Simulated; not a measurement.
# Photoemission of the MXene Cr3C2 with Cl ends

What would XPS and angle-resolved spectra of the MXene Cr3C2 with Cl ends look like?

Main program and level: unnamed code; DFT, PBE, plane-wave PAW, default files, scalar-relativistic.

This is a report of a sequence of runs, with most program output left out.

## Step 1: Set-up

The cell holds 7 atoms: 2 Cl, 3 Cr and 2 C. Its edges and angles: a = 2.850 Å, b = 2.850 Å, c = 23.200 Å, α = 90.0°, β = 90.0°, γ = 120.0°. It derives from Cr3C2. How the cell was made: MXene sheet; termination: Cl; lattice typed at the start. Regions: L1, 1 atom (1 Cl); L2, 1 atom (1 Cr); L3, 1 atom (1 C); in, 2 atoms (1 Cr and 1 C); rest, 2 atoms (1 Cr and 1 Cl). Vacuum lies along c.

As a file:

```cif
data_structure
_symmetry_space_group_name_H-M 'P 1'
_symmetry_Int_Tables_number 1
_cell_length_a 2.8500
_cell_length_b 2.8500
_cell_length_c 23.2000
_cell_angle_alpha 90.000
_cell_angle_beta 90.000
_cell_angle_gamma 120.000
_cell_volume 163.20
loop_
_atom_site_label
_atom_site_type_symbol
_atom_site_fract_x
_atom_site_fract_y
_atom_site_fract_z
_atom_site_occupancy
Cl1 Cl 0.66667 0.33333 0.67672 1
Cr2 Cr 0.33333 0.66667 0.60345 1
C3 C 0.00000 0.00000 0.55172 1
Cr4 Cr 0.66667 0.33333 0.50000 1
C5 C 0.33333 0.66667 0.44828 1
Cr6 Cr 0.00000 0.00000 0.39655 1
Cl7 Cl 0.66667 0.33333 0.32328 1
```

## Step 2: Relaxation

The cut or typed positions aren't at rest, and spectra shift with geometry, so the relaxation comes first.

File input.yaml:

```yaml
crystal:
  lattice:
    - [2.85, 0.0, 0.0]
    - [-1.425, 2.4681724008, 0.0]
    - [0.0, 0.0, 23.2]
  atoms:
    - { symbol: Cl, position: [0.666666667, 0.333333333, 0.676724138] }
    - { symbol: Cr, position: [0.333333333, 0.666666667, 0.603448276], spin: 3.0 }
    - { symbol: C, position: [0.0, 0.0, 0.551724138] }
    - { symbol: Cr, position: [0.666666667, 0.333333333, 0.5], spin: 3.0 }
    - { symbol: C, position: [0.333333333, 0.666666667, 0.448275862] }
    - { symbol: Cr, position: [0.0, 0.0, 0.396551724], spin: 3.0 }
    - { symbol: Cl, position: [0.666666667, 0.333333333, 0.323275862] }
magnetization:
  spin_polarized: true
kpoints:
  mp_grid: { grid: [12, 12, 1] }
scf:
  occupations: { method: fermi_dirac, width: 0.05 }
  n_extra_bands: 8
hamiltonian:
  xc: pbe
  pseudopotentials: { kind: paw }
output:
  forces: true
  write_potential: true
  volumetric_format: []
relax:
  f_tol: 0.03
  max_steps: 45
  cell: { fix: [c, alpha, beta] }
```

The run is started by

```sh
> dft run input.yaml --threads 4 --pin off --max-ram 12288MiB --backend cpu --events-out ev --progress --plain --runs-dir out
```

Wall time 1.7 min (4 threads of Arm Neoverse N1, shared host); peak memory 0.76 GiB; 6.5 min of CPU time.

Relaxation path:

| step | energy less that of the first step (eV) | largest force component (eV/Å) | pressure (GPa) | volume (Å³) |
| --- | --- | --- | --- | --- |
| 1 | 0.0000 | 1.8029 | 7.73 | 163.20 |
| 2 | -1.2174 | 1.7351 | 2.39 | 179.48 |
| 3 | -1.7562 | 0.7063 | -0.64 | 193.50 |
| 4 | -1.7903 | 0.2105 | -0.46 | 194.74 |
| 5 | -1.7939 | 0.1379 | 0.48 | 192.20 |
| 6 | -1.7966 | 0.0161 | -0.08 | 193.40 |
| 7* | -1.8557 | 0.0219 | 0.38 | 193.40 |
| 8 | -1.8580 | 0.0164 | 0.00 | 194.82 |
| 9* | -1.8587 | 0.0165 | 0.00 | 194.82 |

Relaxation steps marked * repeat the geometry before them on a plane-wave basis chosen anew for their cell, so energy and pressure can jump there.

Forces are held to the 12 operations that the run works with; a distortion that breaks them can't arise in this run.

| cell as run | before | after | change |
| --- | --- | --- | --- |
| a (Å) | 2.850 | 3.114 | +9.3 % |
| b (Å) | 2.850 | 3.114 | +9.3 % |

The atoms that moved most (Å, along periodic axes as changes of fractional coordinates times the final cell, across vacuum about the mean position):

| atom | dx | dy | dz | length |
| --- | --- | --- | --- | --- |
| Cl7 | 0.000 | 0.000 | 0.378 | 0.378 |
| Cl1 | 0.000 | 0.000 | -0.378 | 0.378 |
| Cr2 | 0.000 | 0.000 | -0.375 | 0.375 |
| Cr6 | 0.000 | 0.000 | 0.375 | 0.375 |
| C5 | 0.000 | 0.000 | 0.043 | 0.043 |
| C3 | 0.000 | 0.000 | -0.043 | 0.043 |

Numbers from this step:

| Quantity | Value |
| --- | --- |
| free energy | -12796.1581 eV |
| energy at zero smearing | -12796.1415 eV |
| smearing term TS | 0.03320 eV |
| Fermi energy | 2.487 eV |
| magnetization | 5.044 μB |
| absolute magnetization | 5.765 μB |
| site moments | 0.04801, 1.826, -0.1404, 0.7748, -0.1404, 1.826, 0.04801 μB |
| symmetry operations | 12 |
| pressure | 9.97e-4 GPa |
| work function, upper face | 5.347 eV |
| work function, lower face | 5.347 eV |

The relaxation ends with a largest force component of 0.016 eV/Å.

## Step 3: Bands by layer

This is the main run. States are solved along the surface zone's path and weighed by where they lie along the normal, since photoemission sees the top layers.

File input.yaml:

```yaml
crystal:
  lattice:
    - [3.1139249425, 0.0, 0.0]
    - [-1.5569624713, 2.6967381057, 0.0]
    - [0.0, 0.0, 23.2]
  atoms:
    - { symbol: Cl, position: [0.6666666667, 0.3333333333, 0.6604282084] }
    - { symbol: Cr, position: [0.3333333333, 0.6666666667, 0.5872719803], spin: 3.0 }
    - { symbol: C, position: [0.0, 0.0, 0.5498834517] }
    - { symbol: Cr, position: [0.6666666667, 0.3333333333, 0.5], spin: 3.0 }
    - { symbol: C, position: [0.3333333333, 0.6666666667, 0.4501165483] }
    - { symbol: Cr, position: [0.0, 0.0, 0.4127280197], spin: 3.0 }
    - { symbol: Cl, position: [0.6666666667, 0.3333333333, 0.3395717916] }
magnetization:
  spin_polarized: true
kpoints:
  mp_grid: { grid: [12, 12, 1] }
scf:
  occupations: { method: fermi_dirac, width: 0.05 }
  n_extra_bands: 8
hamiltonian:
  xc: pbe
  pseudopotentials: { kind: paw }
output:
  forces: true
  write_potential: true
  volumetric_format: []
  efg: { contact_densities: true }
  dos:
    projected: true
    de: 0.05
    e_range: [-30, 12]
    method: { smearing: { sigma: 0.15, scheme: gaussian } }
  eigenstates:
    kpoints:
      - [0.33333333, 0.33333333, 0.0]
      - [0.31666667, 0.31666667, 0.0]
      - [0.3, 0.3, 0.0]
      - [0.28333333, 0.28333333, 0.0]
      - [0.26666667, 0.26666667, 0.0]
      - [0.25, 0.25, 0.0]
      # [... 40 more points ...]
      - [0.36666667, 0.26666667, 0.0]
      - [0.35, 0.3, 0.0]
    e_range: [-8.0, 4.0]
    unfold:
      supercell_matrix: [[1, 0, 0], [0, 1, 0], [0, 0, 1]]
      layers:
        axis: 3
        edges: [0.167158, 0.431422, 0.431522, 0.568477, 0.568577, 0.832842]
```

Elapsed: 32 s, on 4 threads; peak memory 0.78 GiB; 2 min of CPU time.

Numbers from this step:

```yaml
zero_of_energy: Fermi level
share_of_occupied_states_in_no_projected_shell: 0.0063 of the occupied states in the window
dos_at_the_fermi_level: 3.805 states/eV/cell
```

A(k,E), total, spin up over k along the path and E. Zero: Fermi level.

Ten even steps from '0' (0.1 eV⁻¹) to '9' (7.1 eV⁻¹), each cell a mean:
```
114532211234443222221134455211
332222000000000000013333331233
222223442110001123444444322222
001111123455555442111111111000
333334454455554433455566654333
788998776642224677777899999877
542111123456665433443211123455
344422211124543322100000000123
000123344445654210000000001200
000000011378788653100001121000
000011237763235657754333200000
443332453310001322356655544444
112247546432123464444566642111
124565565335653356444444455321
986654553452124325533466679989
446433312334643331332211112544
353344221012222112242222222342
953466532210001222345322222359
244311121000000012221221112332
000000001210001210002122222200
000000000012221000000122221000
000000000000000000000000000000
```
Columns: k along the path (Å⁻¹) from 0 to 3.18; rows upwards: E (eV) from -7.7 to 1.82.

A(k,E), total, spin dn over k along the path and E. Zero: Fermi level.

Ten even steps from '_' (0.0 eV⁻¹) to '@' (6.6 eV⁻¹), each cell a mean:
```
####++====++==--==++++++++++++++==----==**%%##********######
====--====++##%%%%**++==----++**%%@@@@%%##**++++++==------==
..::======----++****##@@@@@@%%**++====--::..::::::--====::..
**--..__________..::----------::::....::::::........::--==**
::====--..______________________..::::..________________::::
____..--======::::::....__....::::____________________::..__
__________..::----====**##**==--..__________________::..____
__________________..--######==::::::::____________::________
______________..--++##******##**++--::::::::....::__________
________..::::::++====..__..------++**==--------..__________
====----::..--++::==..______..--::..--++****++==++==--======
..::::::--****==****++++++++++**##++++++++++######++::::....
..::::==##**++++++::..::::::....==++--------::::--++++::::..
==++####**====##++++++--::--++++==**++--==++****####@@##++==
%%##****::::==::::----==++==------::--::::--::::::::--##%%%%
::++++----==::::..____::::::____..::----::..........::----::
%%==::--**##==....::::..__..::::::..--**++--::::::::::::++%%
**######++----==::______________..--==::----::::::::----++**
____..__________::::__________..::..__..::::::::::::----::__
____________________::::::::::..__________::::..::::::______
____________________________________________..::..__________
____________________________________________________________
```
Columns: k along the path (Å⁻¹) from 0 to 3.18; rows upwards: E (eV) from -7.7 to 1.82.

A(k,E), top over k along the path and E. Zero: Fermi level.

Ten even steps from '_' (0.03 eV⁻¹) to '@' (3.96 eV⁻¹), each cell a mean:
```
==++++++====--::----==++++++==----::::--++**********##**++==
====--::----==++==----::::::::--==++++====----------::--====
....::::::----------==++++++==----------::::::::....::::....
::..__________..::::------------::..........__________....::
::----::::::::::::::::------::::::::----::::::::::::::::::::
++++****####**++++==--::..::--==++++====++++******++++**++++
--::..........::----==******==--::::::::::....__....::------
..::::::............--**####==::::::..____________..____....
________..::::--==++##%%%%%%##++--::......______..____..____
__________....::==++##**==++##**++++==--::::::::....________
............--****##++::::::==**++++********++====::........
::::::::--++##++++++----------++**--==++**********++--::::::
....::--**##++++##--::::::::::--**++============++++--::....
--==++##**====##++====++++++====++##==--====++++++##%%**==--
@@%%####==::++==::--==::::::----::==++::::--======++##@@@@@@
--++##====++==::::::..--==--..::::::==--::..........::++++--
##++--==**##==::....::::..::::....::--##++--::::::::::--++##
@@##**##**======::..__________..::--====**++----------==**@@
..::--::..____..::..__________..::::....::----------====--..
__________________................______..::::::--::::..____
______________________......________________..::::..________
____________________________________________________________
```
Columns: k along the path (Å⁻¹) from 0 to 3.18; rows upwards: E (eV) from -7.7 to 1.82.

A(k,E), middle over k along the path and E. Zero: Fermi level.

Ten even steps from '0' (0.04 eV⁻¹) to '9' (4.84 eV⁻¹), each cell a mean:
```
334444333456665443333344444433
433455444332222345556766753334
245545665555555445555455556532
531111123566766543233333333346
456432333333333334444455543344
334677655432113554333333334543
321111234578886532221100012333
122211111125553233200000011011
000012234554444422122111201100
000012212244444433322222111000
333222233431112333444433333333
444444444432223444456677664444
223456665221112245444455553222
346777676554444566666666778633
986654434455555443434455556899
345322122234543332222111122333
432234321122112112333322222344
754555542100000123432222222246
123210012100000122122100001221
000000000121112110001211112100
000000000001110000000122221000
000000000000000000000000000000
```
Columns: k along the path (Å⁻¹) from 0 to 3.18; rows upwards: E (eV) from -7.7 to 1.82.

Peaks of A(k,E) at the labelled points: for each region the eleven nearest the zero at most, each over 6 % of that point's highest, and the highest may be left out; weight and spread sum the levels within three half widths or 0.3 eV, so near peaks share levels. Peaks of the spectral function, the first 40 of 84 rows:

| point | weight on | E (eV) | A (1/eV) | weight near the peak | rms spread of levels (eV) |
| --- | --- | --- | --- | --- | --- |
| K | total | -3.26 | 7.147 | 2 | 0 |
| K | total | -2.86 | 7.003 | 2 | 0 |
| K | total | -1.16 | 8.57 | 3 | 0.045 |
| K | total | -0.5 | 10 | 3 | 0.015 |
| K | total | -0.02 | 5.24 | 4 | 0.108 |
| K | total | 0.22 | 10.45 | 4 | 0.108 |
| K | total | 1.06 | 8.015 | 3 | 0.078 |
| K | total | 1.5 | 7.901 | 3 | 0.129 |
| K | total | 1.82 | 5.744 | 2 | 0.108 |
| K | top | -3.26 | 1.662 | 0.458 | 0 |
| K | top | -2.86 | 1.498 | 0.417 | 0 |
| K | top | -1.16 | 2.707 | 0.903 | 0.04 |
| K | top | -0.5 | 3.649 | 1.123 | 0.016 |
| K | top | -0.02 | 1.287 | 0.793 | 0.117 |
| K | top | 0.22 | 1.979 | 0.793 | 0.117 |
| K | top | 1.08 | 2.057 | 0.888 | 0.083 |
| K | top | 1.22 | 2.226 | 1.649 | 0.188 |
| K | top | 1.5 | 2.917 | 1.208 | 0.132 |
| K | top | 1.82 | 1.865 | 0.697 | 0.107 |
| K | middle | -3.82 | 1.985 | 0.489 | 0 |
| K | middle | -3.26 | 3.817 | 1.083 | 0 |
| K | middle | -2.86 | 4 | 1.163 | 0 |
| K | middle | -1.12 | 3.258 | 1.191 | 0.047 |
| K | middle | -0.5 | 2.698 | 0.751 | 0.011 |
| K | middle | 0.22 | 6.484 | 2.412 | 0.1 |
| K | middle | 1.06 | 3.912 | 1.221 | 0.047 |
| K | middle | 1.5 | 2.058 | 0.582 | 0.105 |
| K | middle | 1.82 | 2.01 | 0.604 | 0.105 |
| Γ | total | -2.08 | 12.6 | 6 | 0.144 |
| Γ | total | -1.78 | 10.19 | 7 | 0.197 |
| Γ | total | -1.58 | 11.44 | 5 | 0.108 |
| Γ | total | -1.14 | 15.9 | 7 | 0.127 |
| Γ | total | -0.88 | 9.052 | 5 | 0.119 |
| Γ | total | -0.14 | 7.253 | 2 | 0 |
| Γ | total | 0.38 | 8.789 | 3 | 0.055 |
| Γ | total | 0.84 | 9.637 | 4 | 0.07 |
| Γ | total | 0.92 | 9.503 | 4 | 0.07 |
| Γ | total | 1.64 | 11 | 4 | 0.045 |
| Γ | top | -2.62 | 1.455 | 0.352 | 0 |
| Γ | top | -2.06 | 4.039 | 2.096 | 0.146 |

The DOS has structure finer than the step of the table below, so its rows give means over 0.5 eV, whole bins alone (the curve runs from -18.6 to 1.57 eV). Peaks (eV: height): total -3.92: 8.85, -3.02: 7.39, -0.53: 8.87, 0.97: 7.30; Cr 3d -10.82: 1.41, -3.92: 3.00, -0.53: 7.66, 0.97: 6.22; Cl 3p -5.72: 2.92, -3.92: 3.16, -3.02: 2.84, -0.53: 0.785; C 2p -5.62: 1.52, -4.03: 2.42, -3.12: 1.75; C 2s -10.82: 3.96.

* holds the states left over by the projection beside any projected weight of its own. The DOS by E, zero at the Fermi level; means over each step; 7 of 8 lines; values in states/eV/cell:

| E (eV) | total | Cr 3d | Cl 3p | C 2p | C 2s | Cr 4s | Cr 4p* |
| --- | --- | --- | --- | --- | --- | --- | --- |
| -17.5 | 0 | 0 | 0 | 0 | 0 | 3.8e-7 | 0 |
| -17.0 | 0.149 | 7.1e-4 | 7.6e-4 | 0.00115 | 1.9e-4 | 0.0279 | 2.7e-4 |
| -16.5 | 1.43 | 0.0179 | 0.0169 | 0.0101 | 0.00212 | 0.215 | 0.00319 |
| -16.0 | 2.31 | 0.0656 | 0.0378 | 0.0125 | 0.00332 | 0.170 | 0.00510 |
| -15.5 | 3.88 | 0.158 | 0.0341 | 0.0138 | 0.00281 | 0.0708 | 0.00641 |
| -15.0 | 0.232 | 0.0100 | 0.00134 | 6.5e-4 | 6.9e-5 | 0.00125 | 3.6e-4 |
| -14.5 | 0 | 0 | 0 | 0 | 0 | 0 | 0 |
| -14.0 | 0 | 0 | 0 | 0 | 0 | 0 | 0 |
| -13.5 | 0.0114 | 1.6e-4 | 6.3e-5 | 2.8e-4 | 0.00476 | 0.00544 | 1.1e-4 |
| -13.0 | 0.380 | 0.00859 | 0.00206 | 0.0113 | 0.163 | 0.172 | 0.00443 |
| -12.5 | 0.557 | 0.0265 | 0.00264 | 0.0228 | 0.263 | 0.214 | 0.00878 |
| -12.0 | 0.649 | 0.0557 | 0.00257 | 0.0311 | 0.347 | 0.187 | 0.0134 |
| -11.5 | 1.01 | 0.138 | 0.00650 | 0.0396 | 0.610 | 0.175 | 0.0235 |
| -11.0 | 3.96 | 0.846 | 0.0327 | 0.0612 | 2.60 | 0.293 | 0.0830 |
| -10.5 | 1.44 | 0.365 | 0.00853 | 0.0102 | 0.977 | 0.0455 | 0.0302 |
| -10.0 | 1.6e-4 | 4.4e-5 | 0 | 0 | 1.1e-4 | 2.0e-6 | 3.2e-6 |
| -9.5 | 0 | 0 | 0 | 0 | 0 | 0 | 0 |
| -9.0 | 0 | 0 | 0 | 0 | 0 | 0 | 0 |
| -8.5 | 0 | 0 | 0 | 0 | 0 | 0 | 0 |
| -8.0 | 0 | 0 | 0 | 0 | 0 | 0 | 0 |
| -7.5 | 0.0277 | 0.00827 | 0.00772 | 0.00913 | 6.1e-5 | 0.00224 | 1.6e-4 |
| -7.0 | 0.650 | 0.191 | 0.182 | 0.218 | 0.00346 | 0.0448 | 0.00453 |
| -6.5 | 1.94 | 0.483 | 0.758 | 0.533 | 0.0184 | 0.104 | 0.0178 |
| -6.0 | 4.36 | 0.958 | 2.04 | 1.02 | 0.0373 | 0.186 | 0.0504 |
| -5.5 | 5.53 | 1.10 | 2.57 | 1.46 | 0.0654 | 0.167 | 0.0959 |
| -5.0 | 3.71 | 0.903 | 1.63 | 0.965 | 0.0466 | 0.0635 | 0.0685 |
| -4.5 | 6.43 | 2.21 | 2.28 | 1.71 | 0.0515 | 0.0394 | 0.103 |
| -4.0 | 8.16 | 2.74 | 2.97 | 2.18 | 0.0512 | 0.0330 | 0.135 |
| -3.5 | 6.28 | 2.31 | 2.44 | 1.38 | 0.0189 | 0.0252 | 0.0776 |
| -3.0 | 6.49 | 2.43 | 2.45 | 1.51 | 0.0133 | 0.0195 | 0.0633 |
| -2.5 | 3.64 | 1.40 | 1.45 | 0.731 | 0.00855 | 0.00749 | 0.0389 |
| -2.0 | 2.37 | 1.28 | 0.731 | 0.330 | 0.00532 | 0.00408 | 0.0195 |
| -1.5 | 2.08 | 1.46 | 0.394 | 0.200 | 0.00570 | 0.00428 | 0.0159 |
| -1.0 | 2.99 | 2.44 | 0.345 | 0.174 | 0.00535 | 0.0113 | 0.0179 |
| -0.5 | 7.12 | 6.07 | 0.681 | 0.271 | 0.00760 | 0.0363 | 0.0416 |
| 0.0 | 3.52 | 3.04 | 0.316 | 0.125 | 0.00292 | 0.0104 | 0.0213 |
| 0.5 | 2.97 | 2.63 | 0.149 | 0.129 | 0.0257 | 0.0152 | 0.0189 |
| 1.0 | 6.39 | 5.44 | 0.437 | 0.321 | 0.0655 | 0.0375 | 0.0672 |

Simulated valence spectra by photon energy, shown to 13 eV, since a deeper line would dwarf them at some energies; the 100 % can be that line's tail at the edge; this run's widths, added to any smearing of the DOS itself: Gaussian 0.3 eV, Lorentzian 0.1 eV. The intensity by binding energy, zero at the Fermi level; values in % of the maximum within 13 eV:

| binding energy (eV) | 21.2 eV | 100 eV | 900 eV | 1486.7 eV | 5950 eV |
| --- | --- | --- | --- | --- | --- |
| -1 | 0.721 | 0.878 | 0.918 | 0.816 | 0.513 |
| 0 | 22.7 | 32.7 | 30.7 | 25.7 | 12.6 |
| 1 | 31.5 | 43.4 | 41.2 | 34.7 | 17.0 |
| 2 | 29.5 | 27.2 | 34.3 | 32.2 | 20.9 |
| 3 | 80.2 | 55.8 | 83.4 | 82.2 | 60.5 |
| 4 | 99.5 | 65.4 | 99.6 | 99.6 | 79.5 |
| 5 | 49.6 | 28.3 | 51.2 | 53.5 | 49.0 |
| 6 | 53.6 | 29.4 | 58.5 | 63.1 | 66.7 |
| 7 | 8.98 | 5.49 | 8.61 | 8.99 | 9.84 |
| 8 | 0.623 | 0.429 | 0.766 | 0.836 | 1.02 |
| 9 | 0.356 | 0.314 | 0.597 | 0.684 | 0.991 |
| 10 | 0.512 | 0.732 | 1.43 | 1.67 | 2.49 |
| 11 | 15.0 | 26.5 | 52.6 | 61.8 | 92.0 |
| 12 | - | 3.60 | 9.26 | 12.0 | 24.5 |

(Part 1 of 2 ends here.)

[Logs are printed without paths, hosts, clocks, repeated set-up lines and the standing remarks that a program may print on its own settings, such as how far it seeks lower states.]

[Hosts, paths, dates, database ids (printed as entryN), source tags and the programs' standing remarks are cut or masked in the printed files.]

[Maps of the electrostatic potential energy from the program leave out the sawtooth potential of an applied field or a dipole correction, so their vacuum need not be flat; work functions include it.]
